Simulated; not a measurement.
# Be20Pd3Au (Au on 25 % of the Pd sites, one arrangement): spectral function in the small cell's zone, part 2 of 2

How much of the parent's band structure survives the second element in Be20Pd3Au (Au on 25 % of the Pd sites, one arrangement)? Spin–orbit coupling is left out of the bands unless a step names it.

DFT, r2SCAN, plane-wave PAW, default files, scalar-relativistic.

So far: The structure; Relaxing the atoms; Unfolding onto the small cell.

The structure was built from a prototype and need not be the compound's stable phase.

### 3. Unfolding onto the small cell (continued)

Table of broadened DOS, unweighted empty DOS by E, zero at the Fermi level; read off at these points:

| E (eV) | broadened DOS, unweighted empty DOS (states/eV/cell) |
| --- | --- |
| -0.750 | 0.00120 |
| -0.500 | 0.0389 |
| -0.250 | 0.378 |
| 0.000 | 1.32 |
| 0.250 | 2.17 |
| 0.500 | 2.96 |
| 0.750 | 3.63 |
| 1.000 | 3.60 |
| 1.250 | 3.28 |
| 1.500 | 3.57 |
| 1.675 | 3.88 |
| 1.750 | 3.83 |
| 2.000 | 3.03 |
| 2.250 | 2.59 |
| 2.500 | 3.39 |
| 2.750 | 4.48 |
| 3.000 | 5.34 |
| 3.250 | 5.98 |
| 3.500 | 7.03 |
| 3.750 | 8.39 |
| 3.875 | 8.52 |
| 4.000 | 8.14 |
| 4.250 | 6.92 |
| 4.500 | 5.61 |
| 4.750 | 5.60 |
| 5.000 | 6.72 |
| 5.250 | 7.75 |
| 5.375 | 7.96 |
| 5.500 | 7.81 |
| 5.750 | 7.25 |
| 6.000 | 7.19 |
| 6.250 | 8.56 |
| 6.500 | 10.3 |
| 6.575 | 10.4 |
| 6.750 | 9.33 |

The spectra weight each projected shell by its atomic cross section (Dirac–Hartree–Slater) and angular factor, for linear light with the analyser at 0° from the polarisation. Broadening, on top of any smearing of the DOS itself: a Gaussian of 0.45 eV and a Lorentzian of 0.05 eV plus 0.08 times the binding energy (full widths), Fermi edge at 300 K. Curves are cut 10 eV under the photon energy, above any shell that the free atom's threshold puts out of reach, or at the lower edge of the window: 11.2 eV at 21.2 eV, 13.3 eV at 60 eV, 13.3 eV at 150 eV, 13.3 eV at 1486.7 eV and 13.3 eV at 8047.8 eV. A star in tables and legends marks shells that hold the states left over by the projection (20.1 % of the filled ones), a stand-in for orbitals that the files don't project on. Dipole terms alone, which is rough above 3 keV; no background, satellites or final-state effects.

Share of each shell in the spectrum's area (%), by photon energy:

| shell | 21.2 eV | 60 eV | 150 eV | 1486.7 eV | 8047.8 eV |
| --- | --- | --- | --- | --- | --- |
| Au 6s | 0.1 | 0.0 | 0.7 | 0.7 | 5.1 |
| Au 5d | 15.4 | 24.2 | 23.7 | 32.8 | 68.0 |
| Be 2s | 30.4 | 11.3 | 49.8 | 2.1 | 1.4 |
| Pd 4d | 44.5 | 63.7 | 24.4 | 64.1 | 24.5 |
| Be 2p* | 9.2 | 0.8 | 1.2 | 0.0 | 0.0 |

Cross sections used, in Mb an electron:

| shell | 21.2 eV | 60 eV | 150 eV | 1486.7 eV | 8047.8 eV |
| --- | --- | --- | --- | --- | --- |
| Au 6s | 0.081 | 0.010 | 0.0060 | 2.8e-4 | 1.5e-5 |
| Au 5d | 3.0 | 1.3 | 0.027 | 0.0024 | 3.9e-5 |
| Be 2s | 0.70 | 0.15 | 0.021 | 4.6e-5 | 2.2e-7 |
| Pd 4d | 2.7 | 1.0 | 0.037 | 0.0016 | 6.2e-6 |
| Be 2p* | 0.45 | 0.026 | 0.0015 | 3.4e-7 | 3.2e-10 |

States with weight above 0.08 nearest the zero at Γ of the zone, within the window kept, -9.0 to 3.9 eV (levels that the program groups as degenerate share a row):

| E (eV) | weight, total |
| --- | --- |
| -7.36 | 0.37 |
| -6.20 | 2.02 |
| -6.18 | 0.92 |
| -4.89 | 0.51 |
| -4.83 | 1.02 |
| -3.93 | 0.99 |
| -0.57 | 0.65 |
| -0.38 | 2.35 |
| 2.95 | 0.99 |
| 3.05 | 2.98 |

States with weight above 0.08 nearest the zero at X of the zone, within the window kept, -9.0 to 3.9 eV (levels that the program groups as degenerate share a row):

| E (eV) | weight, total |
| --- | --- |
| -4.83 | 0.33 |
| -4.54 | 0.66 |
| -4.49 | 0.33 |
| -4.39 | 1.00 |
| -4.31 | 1.00 |
| -4.15 | 1.00 |
| -2.42 | 0.66 |
| -2.31 | 0.33 |
| -0.57 | 0.79 |
| -0.38 | 0.22 |

States with weight above 0.08 nearest the zero at U of the zone, within the window kept, -9.0 to 3.9 eV (levels that the program groups as degenerate share a row):

| E (eV) | weight, total |
| --- | --- |
| -3.91 | 0.57 |
| -3.84 | 0.28 |
| -3.65 | 0.08 |
| -3.26 | 0.61 |
| -3.05 | 0.38 |
| -1.99 | 0.41 |
| -1.91 | 0.39 |
| -1.84 | 0.19 |
| 0.57 | 0.99 |
| 3.80 | 0.99 |

States with weight above 0.08 nearest the zero at K of the zone, within the window kept, -9.0 to 3.9 eV (levels that the program groups as degenerate share a row):

| E (eV) | weight, total |
| --- | --- |
| -3.91 | 0.57 |
| -3.84 | 0.28 |
| -3.65 | 0.08 |
| -3.26 | 0.61 |
| -3.05 | 0.38 |
| -1.99 | 0.41 |
| -1.91 | 0.39 |
| -1.84 | 0.19 |
| 0.57 | 0.99 |
| 3.80 | 0.99 |

The largest force component on a free atom is 0.039 eV/Å, a little over the usual target of 0.03 eV/Å. At the Fermi level the DOS is 3.39 states/eV a cell.

### 4. Another try

In this try the input is made faulty on purpose, to show what that does.

This step: DFT, r2SCAN, plane-wave PAW, default files, scalar-relativistic; changed: basis.ecutrho_ratio = 0, scf.max_iter = 60.

Input file input.yaml:

```yaml
crystal:
  lattice:
    - [6.0061249545, 0.0, 0.0]
    - [0.0, 6.0061249545, 0.0]
    - [0.0, 0.0, 6.0061249545]
  atoms:
    - { symbol: Pd, position: [0.0, 0.0, 0.0] }
    - { symbol: Au, position: [0.5, 0.5, 0.0] }
    - { symbol: Pd, position: [0.5, 0.0, 0.5] }
    - { symbol: Pd, position: [0.0, 0.5, 0.5] }
    - { symbol: Be, position: [0.3735989795, 0.3735989795, 0.3779707979] }
    - { symbol: Be, position: [0.8754122878, 0.8754122878, 0.3754122878] }
    - { symbol: Be, position: [0.8779707979, 0.3735989795, 0.8735989795] }
    - { symbol: Be, position: [0.3735989795, 0.8779707979, 0.8735989795] }
    - { symbol: Be, position: [0.3735989795, 0.6264010205, 0.6220292021] }
    - { symbol: Be, position: [0.8754122878, 0.1245877122, 0.6245877122] }
    - { symbol: Be, position: [0.8779707979, 0.6264010205, 0.1264010205] }
    - { symbol: Be, position: [0.3735989795, 0.1220292021, 0.1264010205] }
    - { symbol: Be, position: [0.6264010205, 0.6264010205, 0.3779707979] }
    - { symbol: Be, position: [0.1245877122, 0.1245877122, 0.3754122878] }
    - { symbol: Be, position: [0.1220292021, 0.6264010205, 0.8735989795] }
    - { symbol: Be, position: [0.6264010205, 0.1220292021, 0.8735989795] }
    - { symbol: Be, position: [0.6264010205, 0.3735989795, 0.6220292021] }
    - { symbol: Be, position: [0.1245877122, 0.8754122878, 0.6245877122] }
    - { symbol: Be, position: [0.1220292021, 0.3735989795, 0.1264010205] }
    - { symbol: Be, position: [0.6264010205, 0.8779707979, 0.1264010205] }
    - { symbol: Be, position: [0.7544423917, 0.7544423917, 0.7455576083] }
    - { symbol: Be, position: [0.2455576083, 0.2455576083, 0.7455576083] }
    - { symbol: Be, position: [0.2455576083, 0.7544423917, 0.2544423917] }
    - { symbol: Be, position: [0.7544423917, 0.2455576083, 0.2544423917] }
kpoints:
  mp_grid: { grid: [6, 6, 6] }
scf:
  occupations: { method: fermi_dirac, width: 0.05 }
  n_extra_bands: 25
  max_iter: 60
hamiltonian:
  xc: r2scan
  pseudopotentials: { kind: paw }
output:
  forces: true
  stress: true
  eigenstates:
    kpoints:
      - [0.0, 0.0, 0.0]
      - [0.0, 0.0, -0.25]
      - [0.0, 0.0, -0.5]
      - [0.0, 0.0, 0.25]
      - [0.125, 0.125, 0.0]
      - [0.25, 0.25, 0.0]
      # [... 10 more points ...]
      - [0.5, 0.0, 0.0]
      - [0.25, 0.0, 0.0]
    e_range: [-9.0, 4.0]
    unfold: { supercell_matrix: [[-1, 1, 1], [1, -1, 1], [1, 1, -1]] }
basis:
  ecutrho_ratio: 0
```

Command:

```
> dft run input.yaml --threads 4 --pin off --max-ram 12288MiB --backend cpu --events-out ev --progress --plain --runs-dir out
```

Wall time 0.13 s (4 threads of Intel Xeon Platinum 8488C (Sapphire Rapids), shared host); peak memory 0.11 GiB.

The run ended with an error.

The program's message: “Error: invalid value for `basis.ecutrho_ratio`: must be in [1, 1024]; got 0”

The change that led to it: basis.ecutrho_ratio = 0.

### 5. Results

| Item | Value |
| --- | --- |
| least gap of the main run, on its meshes and path | under 0.05 eV or none |
| weight of the stored levels near the edges (6 eV each way at most) held by levels of under half a state | 35 %, in 13.5 levels a point |
| strongest listed peak within 13 eV of the zero, at 1486.7 eV | 4.8 eV binding, mostly Pd 4d |
| strongest listed peak within 13 eV of the zero, at 21.2 eV | 4.8 eV binding, mostly Pd 4d |
| Au 5d centre of the filled part | -6.58 eV (9.7 states an atom) |

In Be20Pd3Au (Au on 25 % of the Pd sites, one arrangement), 48 % of the unfolded weight of the stored levels near the edges (6 eV each way at most) lies in levels of weight 0.8 or more, which follow one band of the small cell, and 35 % in levels under 0.5 (counting the strongest levels, 40 or so a point); close or degenerate levels can share a band's weight without a visible splitting, and the cell has no clear gap on its mesh. At 21.2 eV the valence spectrum has its highest listed peaks within 10.8 eV at 3.0 eV (mixed, Pd 4d leading), 4.8 eV (Pd 4d) and 7.2 eV (mixed, Au 5d leading). At 1486.7 eV the valence spectrum has its highest listed peaks within 12.9 eV at 4.8 eV (Pd 4d) and 7.2 eV (Au 5d). The shell named is the one with most of the intensity, cross sections included, not always the one with most states there. Semilocal functionals put filled localised shells such as Au 5d too near the top of the filled states. Spin–orbit coupling is left out, which matters for the heavy atoms here. Point labels of the unfolded spectra are those of the small cell's ideal zone; band tables of other cells use their own zones, and a strained cell shifts the points a little. One cell of 24 atoms and one direction of each star were sampled; over many such cells the split levels would merge into broadened bands.

[Logs are printed without paths, hosts, clocks, repeated set-up lines and the standing remarks that a program may print on its own settings, such as how far it seeks lower states.]

[Hosts, paths, dates, database ids (printed as entryN), source tags and the programs' standing remarks are cut or masked in the printed files.]

[Maps of the electrostatic potential energy from the program leave out the sawtooth potential of an applied field or a dipole correction, so their vacuum need not be flat; work functions include it.]
